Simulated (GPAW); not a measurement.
Records of electronic-structure calculations.

```json
{"subject": "Quasiparticle gap of HfSeS (1T multilayer) in GPAW", "lattice_ang": [[3.618, 0.0, 0.0], [-1.809, 3.1333, 0.0], [0.0, 0.0, 20.1]], "atoms": [["Hf", 0.0, 0.0, 0.3584], ["S", 0.3333, 0.6667, 0.4276], ["Se", 0.6667, 0.3333, 0.2782], ["Hf", 0.0, 0.0, 0.649], ["S", 0.3333, 0.6667, 0.718], ["Se", 0.6667, 0.3333, 0.5687]], "method": "DFT, LDA, plane waves, PAW (and 1 further level or step)", "program": "GPAW 26.7.0", "settings_of_one_run": "cutoff 550 eV, GPAW PAW setups 1.2.1 data release, 9×9×1 k-mesh", "cost": "5 runs, 19 min in all on 8 MPI ranks of Arm Neoverse V1, shared host (the runs of this entry)", "notes": "Values taken over the cell’s volume include its vacuum. The start is a generated structure, not a measured one. Limits: no spin-orbit coupling. Only 2 of the mesh’s irreducible points were corrected, so a valley elsewhere could overtake. Bands and cutoff are finite, so the gap is not at the basis limit. The miss can reach some tenths of an eV and take either sign; the mesh is an error of its own.", "results": {"lda_gap": "0.45 eV, indirect", "g0w0_gap_on_the_mesh": "1.37 eV", "g0w0_gap_over_the_zone_rigid_shift": "1.35 eV", "gw_settings": "9×9×1 mesh, 172 bands, screening to 48 eV, full frequency, Hilbert transform", "known_limits": "not at the basis limit; no spin-orbit coupling"}}
```

[Paths, hosts, dates, memory and timing lines, banners, echoed tables and standing remarks are left out of the program output.]

[Logs are printed without paths, hosts, clocks, repeated set-up lines and the standing remarks that a program may print on its own settings, such as how far it seeks lower states.]

[Runs of the session that timed out or met a known fault of the program may be left out.]

[Hosts, paths, dates, database ids (printed as entryN), source tags and the programs' standing remarks are cut or masked in the printed files.]
